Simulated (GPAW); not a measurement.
Consider zinc-blende (ZnTe)1-x(CdTe)x, x = 0.25.

```xyz
16
Lattice="0.0000 6.1982 6.1982 6.1982 0.0000 6.1982 6.1982 6.1982 0.0000" Properties=species:S:1:pos:R:3 pbc="T T T"
Cd    0.0248    6.1942    6.1969
Te    1.6141    1.6165    1.6063
Zn    3.1101    9.2952    6.1953
Te    4.5320    4.6511    1.5579
Zn    3.0975    0.0068    3.0939
Te    4.5249    1.5526    4.6561
Cd    6.2240    9.2999    9.3087
Te    7.8206    4.7146    4.7154
Zn   12.3798    9.2981    9.2915
Te    1.6112    4.5807    4.5844
Zn    3.0991    6.2018    3.1123
Te    4.6489    7.7477    4.6516
Zn    9.2936    9.3054    6.2117
Te    4.6395    4.6566    7.7488
Zn    6.1946    6.1997    6.2011
Te    7.8107    7.6846    7.6949
```

Absorber: atom 2, with 2 Zn at 2.65 Å, 1 Zn at 2.66 Å and 1 Cd at 2.78 Å (distorted tetrahedral). Method: GPAW, PBE, excited-electron core hole (neutral cell), 16-atom cell with 8.8 Å between holes, 3×3×3 k points, dipole transitions, Gaussian full width 9.89 eV.

Predict the near-edge structure at the Te K edge.

Main maxima up to 22 eV above the zero (height): 7.0 eV (1.12) and 20.0 eV (1.03). A K edge sees empty p states on the absorber. 

The Te K spectrum (energy from the bottom of the conduction band, which holds the excited electron; intensity scaled to a mean of 1 over the first 20 eV):

```
E (eV)  intensity
  -2.0       0.35
  -1.4       0.41
  -0.8       0.48
  -0.2       0.56
   0.4       0.63
   1.0       0.71
   1.6       0.78
   2.2       0.85
   2.8       0.91
   3.4       0.97
   4.0       1.02
   4.6       1.06
   5.2       1.09
   5.8       1.11
   6.4       1.12
   7.0       1.12
   7.6       1.12
   8.2       1.11
   8.8       1.10
   9.4       1.08
  10.0       1.07
  10.6       1.05
  11.2       1.03
  11.8       1.02
  12.4       1.01
  13.0       1.00
  13.6       0.99
  14.2       0.99
  14.8       0.99
  15.4       0.99
  16.0       1.00
  16.6       1.00
  17.2       1.01
  17.8       1.01
  18.4       1.02
  19.0       1.02
  19.6       1.03
  20.2       1.03
  20.8       1.03
  21.4       1.02
  22.0       1.02
  22.6       1.01
  23.2       1.00
  23.8       1.00
  24.4       0.99
  25.0       0.98
  25.6       0.97
  26.2       0.97
  26.8       0.96
  27.4       0.95
  28.0       0.94
```

The script folds with a Gaussian, whereas the core hole's own line is a Lorentzian, so the onset is too steep and the first peak too high.

Wall times of the underlying runs (GPAW, PBE, Zn3CdTe4, 16 atoms, cutoff 400 eV), all on 4 MPI ranks of Arm Neoverse V2, shared host:

| run | k-mesh | spectrum's k-mesh | empty bands | core hole | wall time |
| --- | --- | --- | --- | --- | --- |
| SCF | 2×2×2 | – | – | – | 54 s |
| core-level spectrum | 3×3×3 | 3×3×3 | 242 | XCH | 6.7 min |

[Banner, clock and machine lines of the logs are left out without a mark of their own.]

[Logs are printed without paths, hosts, clocks, repeated set-up lines and the standing remarks that a program may print on its own settings, such as how far it seeks lower states.]

[Hosts, paths, dates, database ids (printed as entryN), source tags and the programs' standing remarks are cut or masked in the printed files.]

[Lists of maxima count a maximum above −3 eV only where it reaches 4 % of the highest in the window and stands out from its surroundings by 2 % of it (1.5 % where it reaches 55 %); shoulders and weaker maxima are passed over, and of the rest the first, up to two pre-edge ones and the few strongest are named.]
